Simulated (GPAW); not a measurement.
# Re chain with a P atom bridging one bond: current against bias, fitted and tested on a withheld row

System: Re chain with a P atom bridging one bond, 14 Re and 1 P in the cell. Cell as run: a = 9.000, b = 9.000, c = 31.700 Å, angles 90.0, 90.0, 90.0°, 15 atoms. From the study “The basis that the transmission of a Re chain with a P atom bridging one bond needs”.

Method: GPAW LCAO, PAW setups; Landauer transmission from Green's functions with principal layers (ASE), zero bias; GPAW LCAO, PAW setups; Landauer transmission from Green's functions with principal layers (ASE), zero bias (GPAW 26.7.0). Settings shared by all rows: DZP basis, PBE, grid spacing 0.2 Å, smearing width 0.1 eV, energies (-3, 3, 0.075) eV, broadening 0.0001 eV, 1×1×3 SCF mesh, 10 k-points along the leads, period 11.25 Å, temperature 300 K. The geometry was built from estimated bond lengths and not relaxed, so the numbers describe this model structure. The run had no spin polarisation, so a magnetic state, which chains and small molecules with open shells often have, wasn't tested. Spin-orbit coupling is left out, which matters for the heavy atoms here. The currents use the zero-bias T(E) throughout, which holds only while the bias is small against the distance to the nearest feature.

Current through one cell, from the zero-bias transmission. not self-consistent under bias; the bias window is split evenly.

Computed values, one withheld:

| bias (V) | current (μA) |
| --- | --- |
| 0.1 | 37.4 |
| 0.2 | 74.7 |
| 0.5 | ? |
| 1 | 369.2 |
| 1.5 | 545.5 |
| 2 | 710.8 |

**Question.** Fit the rows given and predict the current at bias = 0.5 V.

**Law.** With a transmission fixed at zero bias and a window split evenly, the current is odd in the bias: the first term is the conductance and the next ones follow the change of the transmission across the window. In symbols, I = c1 V + c3 V³ + c5 V⁵, with current in μA.

**Fit.** Least squares on 5 rows gives c1 = 373.493, c3 = -4.1769 and c5 = -0.086493.

| bias (V) | computed | fit | computed − fit |
| --- | --- | --- | --- |
| 0.1 | 37.4 | 37.35 | 0.05 |
| 0.2 | 74.7 | 74.67 | 0.03 |
| 1 | 369.2 | 369.23 | -0.03 |
| 1.5 | 545.5 | 545.49 | 0.01 |
| 2 | 710.8 | 710.80 | 0.00 |

In this fit the linear term is a conductance of 4.82 G₀ (G₀ = 77.48 μS).

**Prediction.** At bias = 0.5 V the law predicts 186.22 μA. The computed value is 186.3 μA, 0.08 above the prediction (under 0.1 % of it). The row lies between fitted rows, so this is an interpolation. The miss is 2.4 times the rms residual of the fit, 0.03.

The run (GPAW, transmission, PBE, LCAO, Re14P, 15 atoms, k-mesh 1×1×3, basis dzp, transverse mesh 1×1) took 3.8 min on 1 thread of Arm Neoverse V1, shared host.

[Hosts, paths, dates, database ids (printed as entryN), source tags and the programs' standing remarks are cut or masked in the printed files.]
